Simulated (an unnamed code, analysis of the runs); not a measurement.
# Scatterers in a linear Hf chain, part 3 of 3

Aim: how strongly do single defects scatter electrons in this chain?

unnamed code; DFT PBE, plane waves, PAW; relaxation of a chain's period (the session's first sound run).

So far, conductance of the junction (G₀): step 5 (the open system, 12 atoms, defect one Hf replaced by Sn) 2.69; step 8 (transmission, 16 atoms, defect CCCC set into the chain) 0.0839.

### 11. Transmission between the leads, 12 atoms, defect two Hf replaced by S, 3 periods apart

This step: DFT PBE, plane waves, PAW; transmission of a junction in a chain (unnamed code).

Input file input.yaml:

```yaml
crystal:
  lattice:
    - [7.5, 0.0, 0.0]
    - [0.0, 7.5, 0.0]
    - [0.0, 0.0, 28.6829102285]
  atoms:
    - { symbol: Hf, position: [0.5, 0.5, 1.0e-10], spin: 0.06 }
    - { symbol: Hf, position: [0.5, 0.5, 0.0906547661], spin: 0.06 }
    - { symbol: Hf, position: [0.5, 0.5, 0.1813095321], spin: 0.06 }
    - { symbol: Hf, position: [0.5, 0.5, 0.2719642981], spin: 0.06 }
    - { symbol: Hf, position: [0.5, 0.5, 0.350585569], spin: 0.11 }
    - { symbol: S, position: [0.5, 0.5, 0.4275580851] }
    - { symbol: Hf, position: [0.5, 0.5, 0.5047054548], spin: 0.05 }
    - { symbol: Hf, position: [0.5, 0.5, 0.5816636263] }
    - { symbol: S, position: [0.5, 0.5, 0.6593452341] }
    - { symbol: Hf, position: [0.5, 0.5, 0.7280357016], spin: 0.06 }
    - { symbol: Hf, position: [0.5, 0.5, 0.8186904681], spin: 0.06 }
    - { symbol: Hf, position: [0.5, 0.5, 0.9093452341], spin: 0.06 }
magnetization:
  spin_polarized: true
kpoints:
  mp_grid: { grid: [1, 1, 5] }
scf:
  occupations: { method: fermi_dirac, width: 0.05 }
hamiltonian:
  xc: pbe
output:
  transmission:
    e_range: [-2, 2]
    de: 0.035
    kmesh: [1, 1]
    reduced_basis: true
    leads: [[11, 0]]
  dos: { projected: true, e_range: [-4, 3] }
  write_potential: true
  write_density: true
  volumetric_format: npy
```

Command:

```
$ dft run input.yaml --threads 4 --pin off --max-ram 8192MiB --backend cpu --events-out ev --progress --plain --runs-dir out
```

Elapsed: 3.5 min, on 4 threads of Arm Neoverse V2, shared host; peak memory 5.3 GiB; 13 min of CPU time.

Numbers from this step:

```
energy at zero smearing                                       : -158977.5134 eV
absolute moment                                               : 4.812 μB
transmission at the energy nearest the Fermi level, spin up   : 0.1899
transmission at the energy nearest the Fermi level, spin down : 0.2015
step of the lead's Hamiltonian                                : 204.6 meV
conductance of the junction                                   : 0.2171 G₀
```

Transmission against energy, zero at the Fermi level:

```csv
energy (eV),spin up,spin down
-2.000,0.0519,0.0181
-1.895,0.119,0.0177
-1.825,0.975,0.0219
-1.790,0.167,0.0293
-1.685,0.00459,0.172
-1.615,0.0350,0.00311
-1.510,0.583,2.4e-4
-1.405,0.306,3.1e-4
-1.300,0.510,0.00103
-1.195,1.26,0.00241
-1.090,1.98,1.46
-1.055,1.92,1.99
-0.985,1.68,1.53
-0.915,1.52,1.37
-0.810,1.46,1.75
-0.740,1.49,1.99
-0.705,1.50,1.80
-0.600,1.49,0.787
-0.495,1.29,0.368
-0.390,0.907,0.240
-0.285,0.543,0.198
-0.215,0.383,0.190
-0.110,0.249,0.191
-0.005,0.190,0.202
0.100,0.179,0.222
0.205,0.211,0.256
0.240,0.822,0.659
0.310,0.166,0.435
0.415,0.159,0.409
0.485,0.166,0.429
0.590,0.185,0.442
0.695,0.226,0.400
0.800,0.395,0.357
0.870,1.21,0.394
0.905,0.943,0.491
1.010,0.302,0.918
1.115,0.271,0.350
1.185,0.276,0.306
1.290,0.292,0.300
1.395,0.297,0.310
1.500,0.195,0.334
1.605,0.702,0.359
1.710,0.786,0.313
1.815,0.851,0.596
1.885,0.968,0.777
1.920,1.47,0.829
```

Table of open channels of the lead by energy, zero at the Fermi level:

```csv
energy (eV),spin up,spin down
-2.00,1,1
-1.90,1,1
-1.79,1,1
-1.69,3,1
-1.58,3,1
-1.48,3,1
-1.37,3,1
-1.23,3,1
-1.12,4,1
-1.02,4,3
-0.92,4,3
-0.81,4,4
-0.70,4,4
-0.60,4,4
-0.49,4,4
-0.39,4,4
-0.28,4,4
-0.18,5,4
-0.07,5,4
-0.01,5,4
0.07,6,4
0.17,6,4
0.28,6,5
0.38,6,6
0.48,6,6
0.59,6,6
0.69,6,6
0.80,6,6
0.91,6,6
1.01,4,6
1.11,4,6
1.22,4,6
1.36,4,6
1.47,4,4
1.57,3,4
1.68,3,4
1.78,3,3
1.89,3,3
1.99,3,3
```

Projected DOS an atom over height of the atomic layer and energy from the Fermi level. Layers: Hf Hf Hf Hf Hf S Hf Hf S Hf Hf Hf (hydrogen named only where alone); broadened by a Gaussian of 0.15 eV, since few k-points sample the long cell.

Values in states/eV, 22 rows by 12 columns, each cell a mean:
```
2.32 2.48 2.42 1.28 1.89 0.11 0.42 0.39 0.13 2.39 2.16 1.38
2.50 2.95 2.56 1.30 1.96 0.13 1.32 1.21 0.16 3.47 2.49 2.33
2.07 2.67 2.87 0.98 2.03 0.13 2.02 1.87 0.22 3.67 1.68 2.90
3.39 2.78 3.56 1.69 3.10 0.16 1.18 1.04 0.32 3.89 2.17 3.22
4.66 3.20 4.05 3.26 4.00 0.19 3.35 3.25 0.33 3.60 4.03 3.79
3.13 2.17 3.09 2.18 2.31 0.12 3.73 3.67 0.19 2.27 3.35 2.95
1.59 1.42 2.23 1.36 1.14 0.19 1.11 1.06 0.24 1.22 1.91 1.50
1.52 2.25 1.63 1.28 0.91 0.38 0.54 0.61 0.35 1.18 2.10 1.59
1.70 2.42 1.93 1.49 1.15 0.52 0.80 1.15 0.33 1.56 2.18 2.48
2.08 2.21 1.81 1.47 1.15 0.52 1.14 1.86 0.16 2.02 1.67 2.32
2.65 2.17 1.40 1.98 1.77 0.30 1.43 1.84 0.11 1.81 2.02 2.35
1.75 1.32 1.55 2.69 2.15 0.10 1.51 1.45 0.07 1.02 1.45 1.60
0.71 0.75 1.13 1.89 1.38 0.06 2.15 2.04 0.05 0.52 0.63 0.51
0.48 0.39 0.32 0.96 0.49 0.06 1.72 1.72 0.06 0.26 0.63 0.15
0.60 0.43 0.20 1.02 0.34 0.06 0.30 0.31 0.08 0.28 0.96 0.07
0.20 0.16 0.13 0.37 0.11 0.03 0.03 0.03 0.04 0.11 0.42 0.10
0.05 0.19 0.57 0.36 0.03 0.05 0.01 0.02 0.06 0.04 0.49 0.52
0.13 0.23 0.82 0.46 0.04 0.07 0.02 0.02 0.08 0.05 0.60 0.75
0.23 0.23 0.53 0.27 0.03 0.06 0.01 0.01 0.05 0.03 0.34 0.51
0.79 0.72 0.41 0.13 0.20 1.06 0.20 0.02 0.07 0.02 0.20 0.54
1.00 0.94 0.59 0.20 1.15 6.11 1.16 0.04 0.19 0.07 0.20 0.65
0.37 0.36 0.25 0.11 0.90 4.74 0.90 0.02 0.12 0.05 0.07 0.24
```
Columns: height of the atomic layer (Å) from 2.9e-9 to 26.1 (not evenly spaced); rows upwards: energy from the Fermi level (eV) from -3.98 to 1.47.

The conductance is 0.217 G₀, with 5 spin-up and 4 spin-down channels open in the lead. The lead's Hamiltonian steps by 204.6 meV, which the program calls too much for a lead. The largest term of the program's error estimate is 210 %.

### 12. Conductance and thermopower from T(E), 12 atoms (run 2)

This step: Landauer integrals over the computed T(E), interpolated linearly between its energies (analysis of the runs above).

Numbers from this step:

| Property | Result |
| --- | --- |
| conductance at 300 K, interpolated from T(E) | 0.2173 G₀ |
| thermopower at 300 K | -13.46 μV/K |
| Lorenz number over L0 | 1.085 |
| spin polarisation of the transmission | -2.894 % |

T(E) held rigid; rough near sharp steps of T(E). Table of conductance at 300 K by shift of the leads' level:

shift of the leads' level (eV), conductance at 300 K (G₀) and a bar:
```
    -1.65       0.06 
    -1.55       0.20 ###
    -1.45       0.19 ##
    -1.40       0.17 ##
    -1.30       0.28 ####
    -1.20       0.64 ###########
    -1.10       1.39 ########################
    -1.05       1.70 ##############################
    -0.95       1.54 ###########################
    -0.85       1.53 ###########################
    -0.75       1.66 #############################
    -0.65       1.37 ########################
    -0.60       1.16 ####################
    -0.50       0.85 ##############
    -0.40       0.60 ##########
    -0.30       0.40 ######
    -0.20       0.28 ####
    -0.15       0.24 ###
    -0.05       0.21 ###
     0.05       0.25 ###
     0.15       0.24 ###
     0.20       0.33 #####
     0.30       0.34 #####
     0.40       0.28 ####
     0.50       0.30 ####
     0.60       0.31 #####
     0.65       0.31 #####
     0.75       0.35 #####
     0.85       0.59 ##########
     0.95       0.68 ###########
     1.05       0.46 #######
     1.10       0.35 #####
     1.20       0.29 ####
     1.30       0.30 ####
     1.40       0.30 ####
     1.45       0.29 ####
     1.55       0.43 #######
     1.65       0.54 #########
```

T(E) held rigid; rough near sharp steps of T(E). Thermopower at 300 K against shift of the leads' level:

```csv
shift of the leads' level (eV),thermopower at 300 K (μV/K)
-1.6,-110
-1.4,-8.55
-1.2,-58.9
-1.0,7.63
-0.8,-5.92
-0.6,24.0
-0.4,27.6
-0.2,23.0
0.0,-13.5
0.2,-45.7
0.4,-0.442
0.6,-1.55
0.8,-40.8
1.0,28.5
1.2,3.67
1.4,2.09
1.6,-14.7
```

The two levels move by half the bias each and T(E) is held rigid. Current from the zero-bias T(E) against bias:

```csv
bias (V),current from the zero-bias T(E) (μA)
0.000,0
0.100,1.72
0.200,3.51
0.300,5.32
0.400,7.40
0.500,10.1
0.600,13.0
0.700,15.9
0.800,19.2
0.900,22.8
1.000,27.0
1.100,31.7
1.200,37.1
1.300,43.2
1.400,50.1
1.500,57.7
1.600,65.6
1.700,73.7
1.800,82.0
1.900,90.6
2.000,99.3
```

The thermopower is -13.5 μV/K. The Lorenz ratio is 1.08, where the Wiedemann-Franz law gives 1. Moving the level by up to 0.1 eV either way gives -13 to 12 μV/K.

### 13. A repeat with changed settings: basis.ecutrho_ratio = 12

This step: DFT PBE, plane waves, PAW; transmission of a junction in a chain; changed: basis.ecutrho_ratio = 12 (unnamed code).

System of this step: linear Hf chain, one Hf replaced by Sn. The cell holds 12 atoms: 11 Hf and 1 Sn. Its edges and angles: a = 7.500 Å, b = 7.500 Å, c = 30.555 Å, α = 90.0°, β = 90.0°, γ = 90.0°. Regions: held atoms, 7 atoms (7 Hf); free atoms, 5 atoms (4 Hf and 1 Sn). Vacuum lies along a and b. The structure's axis is c.

The atoms of the transmission run (one Hf replaced by Sn) are kept and the input is varied, to see whether the result depends on it. The ELF is not written this time.

input.yaml, the sections that differ from step 11:

```yaml
crystal:
  lattice:
    - [7.5, 0.0, 0.0]
    - [0.0, 7.5, 0.0]
    - [0.0, 0.0, 30.5549102285]
  atoms:
    - { symbol: Hf, position: [0.5, 0.5, 0.0], spin: 0.06 }
    - { symbol: Hf, position: [0.5, 0.5, 0.085100643], spin: 0.06 }
    - { symbol: Hf, position: [0.5, 0.5, 0.170201287], spin: 0.06 }
    - { symbol: Hf, position: [0.5, 0.5, 0.25530193], spin: 0.06 }
    - { symbol: Hf, position: [0.5, 0.5, 0.3368024325], spin: 0.07 }
    - { symbol: Hf, position: [0.5, 0.5, 0.4151513394], spin: 0.07 }
    - { symbol: Sn, position: [0.5, 0.5, 0.5] }
    - { symbol: Hf, position: [0.5, 0.5, 0.5848486606], spin: 0.07 }
    - { symbol: Hf, position: [0.5, 0.5, 0.6631975675], spin: 0.07 }
    - { symbol: Hf, position: [0.5, 0.5, 0.74469807], spin: 0.06 }
    - { symbol: Hf, position: [0.5, 0.5, 0.829798713], spin: 0.06 }
    - { symbol: Hf, position: [0.5, 0.5, 0.914899357], spin: 0.06 }
kpoints:
  mp_grid: { grid: [1, 1, 4] }
basis:
  ecutrho_ratio: 12
# magnetization, scf, hamiltonian, output: as in step 11
```

The job ended after 3.6 min (4 threads; peak memory 7.1 GiB; 13 min of CPU time).

This step gave:

```yaml
energy_at_zero_smearing: -178911.2770 eV
total_moment: 3.520 μB
absolute_moment: 3.552 μB
transmission_at_the_energy_nearest_the_fermi_level_spin_up: 2.654
transmission_at_the_energy_nearest_the_fermi_level_spin_down: 2.745
step_of_the_lead_s_hamiltonian: 78 meV
conductance_of_the_junction: 2.690 G₀
```

Transmission against energy, zero at the Fermi level:

```csv
energy (eV),spin up,spin down
-2.000,0.999,0.996
-1.790,0.997,0.993
-1.615,0.999,0.996
-1.405,1.21,0.996
-1.335,1.31,0.982
-1.265,1.24,1.38
-1.195,0.951,1.33
-0.985,1.48,0.770
-0.810,1.82,1.20
-0.600,2.40,1.92
-0.390,2.79,2.57
-0.250,2.85,2.81
-0.215,2.85,2.83
-0.005,2.65,2.74
0.205,2.25,2.57
0.415,1.87,2.28
0.590,1.63,1.85
0.800,1.16,1.28
1.010,0.669,0.949
1.185,0.506,0.689
1.395,0.492,0.544
1.605,0.909,0.361
1.815,0.926,0.987
```

Open channels of the lead against energy, zero at the Fermi level:

```csv
energy (eV),spin up,spin down
-2.000,1,1
-1.790,1,1
-1.615,1,1
-1.405,3,1
-1.195,3,3
-0.985,4,3
-0.810,4,4
-0.600,4,4
-0.390,4,4
-0.215,4,4
-0.005,5,4
0.205,6,6
0.415,6,6
0.590,6,6
0.800,6,6
1.010,6,6
1.185,4,6
1.395,4,4
1.605,3,4
1.815,3,3
```

It took 3.6 min against 3.3 min for the run it varies, and the conductance is 2.69 G₀ against 2.69 G₀.

The total moment, absolute moment, transmission at the energy nearest the Fermi level, spin up and transmission at the energy nearest the Fermi level, spin down stay within 0.2 % plus 0.001 of the run it varies.

### 14. What came out

| Property | Result |
| --- | --- |
| conductance of the perfect wire | 4.49 G₀ |
| conductance, one Hf replaced by Sn | 2.69 G₀ |
| thermopower, one Hf replaced by Sn | 3.10 μV/K |
| conductance, CCCC set into the chain | 0.0839 G₀ (one error term of 88 %, so a rough value at best) |
| thermopower, CCCC set into the chain | -12.7 μV/K (rough, as the conductance is) |
| spin polarisation of T at the Fermi level, CCCC set into the chain | -44.2 % |
| conductance, two Hf replaced by S, 3 periods apart | 0.217 G₀ (one error term of 210 %, so a rough value at best) |
| thermopower, two Hf replaced by S, 3 periods apart | -13.5 μV/K (rough, as the conductance is) |

**Reading.** The lowest conductance comes with CCCC set into the chain (0.0839 G₀) and the highest with one Hf replaced by Sn (2.69 G₀). With one Hf replaced by Sn, 61 % of the conductance of that run's own lead (4.40 G₀) is left. With CCCC set into the chain, 2 % of the conductance of that run's own lead (4.55 G₀) is left, so it blocks most of the current. With two Hf replaced by S, 3 periods apart, 5 % of the conductance of that run's own lead (4.62 G₀) is left, so it blocks most of the current. Transport is coherent and elastic here: the atoms are frozen, so scattering by vibrations plays no part. The free region is short: held atoms still bear up to 10.6 eV/Å after a relaxation, and in that cell it isn't centred on the defect. Spin-orbit coupling is left out, which matters for the bands of heavy atoms. No search over magnetic orders was made; another may lie lower. In 4 runs the program finds the step of the lead's Hamiltonian too large, so longer leads may change the transmission. One term of the program's error estimate for a conductance, of a junction or of the perfect wire, reaches 210 % in this session. For the perfect chain only parallel moments were started; its antiparallel and spiral orders were not tested. The lead's cell of one atom keeps the chain straight and evenly spaced; a zigzag or dimerised form may lie lower.

[Logs are printed without paths, hosts, clocks, repeated set-up lines and the standing remarks that a program may print on its own settings, such as how far it seeks lower states.]

[Hosts, paths, dates, database ids (printed as entryN), source tags and the programs' standing remarks are cut or masked in the printed files.]
